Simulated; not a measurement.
**(TiN)2(TiC)2 [001] superlattice, started as rocksalt type: from the cell to its phonons**

Wanted: phonon frequencies of (TiN)2(TiC)2 [001] superlattice, started as rocksalt type and what follows from them.

Method: DFT LDA, scalar-relativistic, plane waves, PAW.

This is a report of a sequence of runs, with most program output left out.

The structure was built from a prototype and need not be the compound's stable phase.

**1. Starting point**

Symmetry: P4/nmm, No. 129, tetragonal system. Conventional cell: a = 3.030 Å, b = 3.030 Å, c = 8.570 Å, α = 90.00°, β = 90.00°, γ = 90.00°. C has 6 Ti at 2.14 Å nearest. N has 6 Ti at 2.14 Å nearest. Nearest to Ti lie 5 N at 2.14 Å and 1 C at 2.14 Å. Ti has 1 N at 2.14 Å and 5 C at 2.14 Å nearest. Farther neighbours and most contacts between anions are not listed.

**2. Rough relaxation**

The start is far from rest, so a relaxation with loose tolerances brings it close first.

The input, input.yaml:

```yaml
crystal:
  lattice:
    - [2.1425, 2.1425, 0.0]
    - [-2.1425, 2.1425, 0.0]
    - [0.0, 0.0, 8.57]
  atoms:
    - { symbol: C, position: [0.5, 0.5, 0.5] }
    - { symbol: C, position: [0.0, 0.0, 0.75] }
    - { symbol: "N", position: [0.5, 0.5, 0.0] }
    - { symbol: "N", position: [0.0, 0.0, 0.25] }
    - { symbol: Ti, position: [0.0, 0.0, 0.0] }
    - { symbol: Ti, position: [0.5, 0.5, 0.25] }
    - { symbol: Ti, position: [0.0, 0.0, 0.5] }
    - { symbol: Ti, position: [0.5, 0.5, 0.75] }
kpoints:
  mp_grid: { grid: [6, 6, 4] }
hamiltonian:
  xc: lda
scf:
  occupations: { method: gaussian, width: 0.1 }
output:
  forces: true
  stress: true
  eigenvalues: true
relax:
  adjacent_minimum: "off"
  f_tol: 0.05
  max_steps: 80
  cell: { stress_tol: 0.5 }
```

Launch:

```bash
dft run input.yaml --threads 8 --pin off --max-ram 14336MiB --backend cpu --events-out ev --progress --plain --runs-dir out
```

Run time: 5.4 s. Hardware: 8 threads of Arm Neoverse V2, shared host; peak memory 0.54 GiB.

The steps of the relaxation:

| step | energy less that of the first step (eV) | largest force component (eV/Å) | pressure (GPa) | volume (Å³) |
| --- | --- | --- | --- | --- |
| 1 | 0.0000 | 0.6243 | -13.48 | 78.68 |
| 2 | -0.2072 | 0.3123 | -1.54 | 75.32 |
| 3 | -0.2197 | 0.1154 | 0.69 | 74.80 |
| 4 | -0.2208 | 0.0386 | 0.28 | 74.91 |
| 5 | -0.2210 | 0.0123 | 0.04 | 74.98 |
| 6* | -0.2115 | 0.0118 | -0.17 | 74.98 |

Relaxation steps marked * repeat the geometry before them on a plane-wave basis chosen anew for their cell, so energy and pressure can jump there.

The run keeps the 16 symmetry operations that it works with, so distortions that break them were not tested.

| conventional cell, symmetrised | before | after | change |
| --- | --- | --- | --- |
| a (Å) | 3.030 | 2.977 | -1.7 % |
| b (Å) | 3.030 | 2.977 | -1.7 % |
| c (Å) | 8.570 | 8.459 | -1.3 % |
| volume (Å³/atom) | 9.83 | 9.37 | -4.7 % |

The atoms that moved most (Å, as changes of fractional coordinates times the final cell):

| atom | dx | dy | dz | length |
| --- | --- | --- | --- | --- |
| Ti6 | 0.000 | 0.000 | 0.038 | 0.038 |
| Ti5 | 0.000 | 0.000 | -0.038 | 0.038 |
| N3 | 0.000 | 0.000 | 0.021 | 0.021 |
| N4 | 0.000 | 0.000 | -0.021 | 0.021 |
| C1 | 0.000 | 0.000 | -0.019 | 0.019 |
| C2 | 0.000 | 0.000 | 0.019 | 0.019 |

Final coordinates:

```
C N Ti
1.0
     2.10520    2.10520    0.00000
    -2.10520    2.10520    0.00000
     0.00000    0.00000    8.45862
C N Ti
2 2 4
Direct
  0.50000 0.50000 0.49781
  0.00000 0.00000 0.75219
  0.50000 0.50000 0.00251
  0.00000 0.00000 0.24749
  0.00000 0.00000 0.99557
  0.50000 0.50000 0.25443
  0.00000 0.00000 0.50059
  0.50000 0.50000 0.74941
```

Numbers from this step:

```yaml
pressure: -0.1700 GPa
volume_per_atom: 9.372 Å³
gap_on_the_k_mesh: 0 eV
```

In this step the volume went from 9.83 to 9.37 Å³/atom.

**3. Bringing the structure to rest**

The cell and atoms are relaxed, since residual forces and stress would shift the frequencies.

The input, input.yaml:

```yaml
crystal:
  lattice:
    - [2.1052009287, 2.1052009287, 0.0]
    - [-2.1052009287, 2.1052009287, 0.0]
    - [0.0, 0.0, 8.458621421]
  atoms:
    - { symbol: C, position: [0.5, 0.5, 0.4978082558] }
    - { symbol: C, position: [0.0, 0.0, 0.7521917442] }
    - { symbol: "N", position: [0.5, 0.5, 0.0025122384] }
    - { symbol: "N", position: [0.0, 0.0, 0.2474877616] }
    - { symbol: Ti, position: [0.0, 0.0, -0.0044345861] }
    - { symbol: Ti, position: [0.5, 0.5, 0.2544345861] }
    - { symbol: Ti, position: [0.0, 0.0, 0.500587274] }
    - { symbol: Ti, position: [0.5, 0.5, 0.749412726] }
kpoints:
  mp_grid: { grid: [10, 10, 4] }
hamiltonian:
  xc: lda
scf:
  occupations: { method: gaussian, width: 0.1 }
output:
  forces: true
  stress: true
  eigenvalues: true
relax:
  adjacent_minimum: "off"
  f_tol: 0.005
  max_steps: 80
  cell: { stress_tol: 0.05 }
```

The job ended after 9.4 s (8 threads; peak memory 0.58 GiB; 68 s of CPU time).

The steps of the relaxation:

| step | energy less that of the first step (eV) | largest force component (eV/Å) | pressure (GPa) | volume (Å³) |
| --- | --- | --- | --- | --- |
| 1 | 0.0000 | 0.1490 | -0.07 | 74.98 |
| 2 | -0.0019 | 0.0712 | -0.04 | 74.96 |
| 3 | -0.0030 | 0.0307 | 0.20 | 74.89 |
| 4 | -0.0029 | 0.0108 | -0.06 | 74.95 |
| 5 | -0.0029 | 0.0020 | 0.01 | 74.93 |
| 6* | -0.0027 | 0.0020 | 0.00 | 74.93 |

Relaxation steps marked * repeat the geometry before them on a plane-wave basis chosen anew for their cell, so energy and pressure can jump there.

Forces are held to the 16 operations that the run works with; a distortion that breaks them can't arise in this run.

| conventional cell, symmetrised | before | after | change |
| --- | --- | --- | --- |
| a (Å) | 2.977 | 2.980 | +0.1 % |
| b (Å) | 2.977 | 2.980 | +0.1 % |
| c (Å) | 8.459 | 8.438 | -0.2 % |
| volume (Å³/atom) | 9.37 | 9.37 | -0.1 % |

The atoms that moved most (Å, as changes of fractional coordinates times the final cell):

| atom | dx | dy | dz | length |
| --- | --- | --- | --- | --- |
| Ti5 | 0.000 | 0.000 | 0.012 | 0.012 |
| Ti6 | 0.000 | 0.000 | -0.012 | 0.012 |

Numbers from this step:

```yaml
pressure: 0.002089 GPa
volume_per_atom: 9.367 Å³
```

In this step the volume went from 9.37 to 9.37 Å³/atom.

**4. Tight relaxation**

Phonons need a cell at rest on their own settings, so the relaxation is repeated with tight tolerances on forces and stress, using the mesh and the filling of the phonon run that follows.

The input, input.yaml:

```yaml
crystal:
  lattice:
    - [2.1071866626, 2.1071866626, 0.0]
    - [-2.1071866626, 2.1071866626, 0.0]
    - [0.0, 0.0, 8.4379027091]
  atoms:
    - { symbol: C, position: [0.5, 0.5, 0.4973260867] }
    - { symbol: C, position: [0.0, 0.0, 0.7526739133] }
    - { symbol: "N", position: [0.5, 0.5, 0.0023661797] }
    - { symbol: "N", position: [0.0, 0.0, 0.2476338203] }
    - { symbol: Ti, position: [0.0, 0.0, -0.0029866342] }
    - { symbol: Ti, position: [0.5, 0.5, 0.2529866342] }
    - { symbol: Ti, position: [0.0, 0.0, 0.5001341604] }
    - { symbol: Ti, position: [0.5, 0.5, 0.7498658396] }
kpoints:
  mp_grid: { grid: [12, 12, 4] }
hamiltonian:
  xc: lda
scf:
  occupations: { method: methfessel_paxton, width: 0.15 }
output:
  forces: true
  stress: true
  eigenvalues: true
relax:
  adjacent_minimum: "off"
  f_tol: 0.001
  max_steps: 60
  cell: { stress_tol: 0.01 }
```

Wall time 12 s (8 threads); peak memory 0.62 GiB; 90 s of CPU time.

The steps of the relaxation:

| step | energy less that of the first step (eV) | largest force component (eV/Å) | pressure (GPa) | volume (Å³) |
| --- | --- | --- | --- | --- |
| 1 | 0.0000 | 0.1321 | 0.04 | 74.93 |
| 2 | -0.0009 | 0.0629 | 0.02 | 74.94 |
| 3 | -0.0014 | 0.0168 | -0.02 | 74.96 |
| 4 | -0.0014 | 0.0048 | 0.01 | 74.96 |
| 5 | -0.0014 | 0.0002 | -0.01 | 74.96 |
| 6* | -0.0016 | 0.0002 | 0.00 | 74.96 |

Relaxation steps marked * repeat the geometry before them on a plane-wave basis chosen anew for their cell, so energy and pressure can jump there.

Forces are held to the 16 operations that the run works with; a distortion that breaks them can't arise in this run.

| conventional cell, symmetrised | before | after | change |
| --- | --- | --- | --- |
| a (Å) | 2.980 | 2.978 | -0.1 % |
| b (Å) | 2.980 | 2.978 | -0.1 % |
| c (Å) | 8.438 | 8.451 | +0.2 % |
| volume (Å³/atom) | 9.37 | 9.37 | +0.0 % |

This step gave:

```yaml
pressure: -0.003024 GPa
volume_per_atom: 9.370 Å³
```

The largest force component left is 0.19 meV/Å and the pressure is -0.003 GPa, within the tolerances set. The cell now holds 9.37 Å³/atom.

**5. Linear response at the zone centre**

The zone centre is the only wavevector solved here; it holds the modes that light can see, as far as symmetry allows. No field response is asked, since the mesh shows no gap.

The input, input.yaml:

```yaml
crystal:
  lattice:
    - [2.1059661234, 2.1059661234, 0.0]
    - [-2.1059661234, 2.1059661234, 0.0]
    - [0.0, 0.0, 8.4509059712]
  atoms:
    - { symbol: C, position: [0.5, 0.5, 0.4973103137] }
    - { symbol: C, position: [0.0, 0.0, 0.7526896863] }
    - { symbol: "N", position: [0.5, 0.5, 0.0023138956] }
    - { symbol: "N", position: [0.0, 0.0, 0.2476861044] }
    - { symbol: Ti, position: [0.0, 0.0, -0.0040174975] }
    - { symbol: Ti, position: [0.5, 0.5, 0.2540174975] }
    - { symbol: Ti, position: [0.0, 0.0, 0.5004900959] }
    - { symbol: Ti, position: [0.5, 0.5, 0.7495099041] }
kpoints:
  mp_grid: { grid: [12, 12, 4] }
hamiltonian:
  xc: lda
scf:
  occupations: { method: methfessel_paxton, width: 0.15 }
output:
  eigenvalues: true
phonons:
  method: dfpt
```

Elapsed: 53 s, on 8 threads; peak memory 1.8 GiB; 6.2 min of CPU time.

This step gave:

```
sum-rule residual before enforcement                    : 2.47e-5 eV/Å²
point group                                             : 4/mmm
highest optical mode at the zone centre (no LO-TO term) : 655.0 cm⁻¹
lowest optical zone-centre mode                         : 199.1 cm⁻¹
```

Patterns of degenerate modes are one choice out of their space. The modes at Γ (shares of kinetic energy by element, %):

| mode | frequency (cm⁻¹) | symmetry | C % | N % | Ti % |
| --- | --- | --- | --- | --- | --- |
| 1 | 0.0 | acoustic | 10 | 12 | 79 |
| 2 | 0.0 | acoustic | 10 | 12 | 79 |
| 3 | 0.0 | acoustic | 10 | 12 | 79 |
| 4 | 199.1 | Eg | 5 | 8 | 87 |
| 5 | 199.1 | Eg | 5 | 8 | 87 |
| 6 | 217.4 | Eu | 6 | 7 | 87 |
| 7 | 217.4 | Eu | 6 | 7 | 87 |
| 8 | 284.3 | A1g | 2 | 2 | 96 |
| 9 | 297.7 | Eg | 2 | 1 | 96 |
| 10 | 297.7 | Eg | 2 | 1 | 96 |
| 11 | 297.8 | A2u | 0 | 3 | 97 |
| 12 | 368.5 | A1g | 0 | 0 | 100 |
| 13 | 491.4 | Eu | 0 | 82 | 18 |
| 14 | 491.4 | Eu | 0 | 82 | 18 |
| 15 | 516.3 | Eg | 0 | 91 | 9 |
| 16 | 516.3 | Eg | 0 | 91 | 9 |
| 17 | 551.0 | A2u | 9 | 69 | 22 |
| 18 | 570.3 | A1g | 6 | 93 | 1 |
| 19 | 606.1 | A2u | 81 | 16 | 3 |
| 20 | 610.1 | Eg | 92 | 0 | 8 |
| 21 | 610.1 | Eg | 92 | 0 | 8 |
| 22 | 634.0 | Eu | 83 | 0 | 17 |
| 23 | 634.0 | Eu | 83 | 0 | 17 |
| 24 | 655.0 | A1g | 92 | 5 | 3 |

Displacements in mode 5 (199.1 cm⁻¹), the largest set to 1:
```
C1   0.66 -0.01  0.00
C2  -0.66  0.01  0.00
N3  -0.74  0.01  0.00
N4   0.74 -0.01  0.00
Ti5 -1.00  0.01  0.00
Ti6  1.00 -0.01  0.00
Ti7  0.87 -0.01  0.00
Ti8 -0.87  0.01  0.00
```

Displacements in mode 10 (297.7 cm⁻¹), the largest set to 1:
```
C1   0.42  0.00  0.00
C2  -0.42  0.00  0.00
N3   0.29  0.00  0.00
N4  -0.29  0.00  0.00
Ti5  0.87  0.00  0.00
Ti6 -0.87  0.00  0.00
Ti7  1.00  0.00  0.00
Ti8 -1.00  0.00  0.00
```

Before it was imposed, the acoustic sum rule was missed by 2.5e-5 eV/Å². Small misses are needed for a sound result but don't prove that mesh and cutoff are converged. The lowest optical mode is real, 199 cm⁻¹.

**6. Another isotope, element C, natural mass 12.011 amu**

An isotope changes the mass and not the force constants, so no new electronic calculation is needed; the shifts show which modes move this element.

The same force constants with the mass of C changed from 12.011 to 13.003 u (phonopy, no LO-TO term). Both lists are sorted by frequency; levels can cross, so a row need not hold one and the same mode. Modes under 3 cm⁻¹ are left out. Isotope shifts, by row:

| q | rank | natural mass (cm⁻¹) | changed mass (cm⁻¹) |
| --- | --- | --- | --- |
| 0 0 0 | 4 | 199.1 | 198.6 |
| 0 0 0 | 5 | 199.1 | 198.6 |
| 0 0 0 | 6 | 217.4 | 216.8 |
| 0 0 0 | 7 | 217.4 | 216.8 |
| 0 0 0 | 8 | 284.3 | 284.1 |
| 0 0 0 | 9 | 297.7 | 297.4 |
| 0 0 0 | 10 | 297.7 | 297.4 |
| 0 0 0 | 11 | 297.8 | 297.8 |
| 0 0 0 | 12 | 368.5 | 368.5 |
| 0 0 0 | 13 | 491.4 | 491.4 |
| 0 0 0 | 14 | 491.4 | 491.4 |
| 0 0 0 | 15 | 516.3 | 516.3 |
| 0 0 0 | 16 | 516.3 | 516.3 |
| 0 0 0 | 17 | 551 | 548.1 |
| 0 0 0 | 18 | 570.3 | 568.4 |
| 0 0 0 | 19 | 606.1 | 587.9 |
| 0 0 0 | 20 | 610.1 | 588.3 |
| 0 0 0 | 21 | 610.1 | 588.3 |
| 0 0 0 | 22 | 634 | 613.5 |
| 0 0 0 | 23 | 634 | 613.5 |
| 0 0 0 | 24 | 655 | 632.1 |

A mode of this element alone would shift by -3.89 %. The highest zone-centre frequency without the field goes from 655.0 to 632.1 cm⁻¹ (-3.5 %). The product of the frequency ratios over all optical modes at Γ is 0.798; the product rule, (m/m′)^(3k/2) (M′/M)^(3/2) with k = 2 such atoms and M the mass of the cell, gives 0.798.

**7. Another isotope, element N, natural mass 14.007 amu**

The same for N, from 14.01 to 15.00 u.

The same force constants with the mass of N changed from 14.007 to 15.000 u (phonopy, no LO-TO term). Both lists are sorted by frequency; levels can cross, so a row need not hold one and the same mode. Modes under 3 cm⁻¹ are left out. Isotope shifts, by row:

| q | rank | natural mass (cm⁻¹) | changed mass (cm⁻¹) |
| --- | --- | --- | --- |
| 0 0 0 | 4 | 199.1 | 198.5 |
| 0 0 0 | 5 | 199.1 | 198.5 |
| 0 0 0 | 6 | 217.4 | 216.9 |
| 0 0 0 | 7 | 217.4 | 216.9 |
| 0 0 0 | 8 | 284.3 | 284.1 |
| 0 0 0 | 9 | 297.7 | 297.4 |
| 0 0 0 | 10 | 297.7 | 297.5 |
| 0 0 0 | 11 | 297.8 | 297.5 |
| 0 0 0 | 12 | 368.5 | 368.5 |
| 0 0 0 | 13 | 491.4 | 478 |
| 0 0 0 | 14 | 491.4 | 478 |
| 0 0 0 | 15 | 516.3 | 500.6 |
| 0 0 0 | 16 | 516.3 | 500.6 |
| 0 0 0 | 17 | 551 | 537.6 |
| 0 0 0 | 18 | 570.3 | 552.4 |
| 0 0 0 | 19 | 606.1 | 603.5 |
| 0 0 0 | 20 | 610.1 | 610.1 |
| 0 0 0 | 21 | 610.1 | 610.1 |
| 0 0 0 | 22 | 634 | 634 |
| 0 0 0 | 23 | 634 | 634 |
| 0 0 0 | 24 | 655 | 654 |

A mode of this element alone would shift by -3.37 %. The highest zone-centre frequency without the field goes from 655.0 to 654.0 cm⁻¹ (-0.1 %). The product of the frequency ratios over all optical modes at Γ is 0.824; the product rule, (m/m′)^(3k/2) (M′/M)^(3/2) with k = 2 such atoms and M the mass of the cell, gives 0.824.

**8. Isotope substitution, element Ti, natural mass 47.867 amu**

The same for Ti, from 47.87 to 49.94 u.

A mode of this element alone would shift by -2.10 %. The highest zone-centre frequency without the field goes from 655.0 to 654.6 cm⁻¹ (-0.1 %). The product of the frequency ratios over all optical modes at Γ is 0.815; the product rule, (m/m′)^(3k/2) (M′/M)^(3/2) with k = 4 such atoms and M the mass of the cell, gives 0.815.

**9. Summary of results**

| Quantity | Value |
| --- | --- |
| space group after relaxation (within 0.01 Å) | P4/nmm |
| volume per atom | 9.37 Å³ |
| electronic character | no gap on this mesh |
| highest optical mode at the zone centre (no LO-TO term) | 655 cm⁻¹ |
| lowest optical zone-centre mode | 199 cm⁻¹ |
| imaginary modes at Γ (the only wavevector solved) | none |

The structure is stable against zone-centre distortions, since no mode there is imaginary; runs at other wavevectors are not part of this account. The optical modes at Γ span 199 to 655 cm⁻¹. The dispersion is not part of this account. The highest mode in this list at Γ, 655.0 cm⁻¹, is mostly motion of C (92 % of the kinetic energy). With no gap, or one that is small against the smearing, the frequencies hang on the k mesh and the smearing, most of all near Kohn anomalies. The starting cell was built on a prototype and not taken from a measurement, so the phase need not exist. These are harmonic frequencies at zero temperature: anharmonic shifts, linewidths and thermal expansion are left out.

[Logs are printed without paths, hosts, clocks, repeated set-up lines and the standing remarks that a program may print on its own settings, such as how far it seeks lower states.]

[Hosts, paths, dates, database ids (printed as entryN), source tags and the programs' standing remarks are cut or masked in the printed files.]
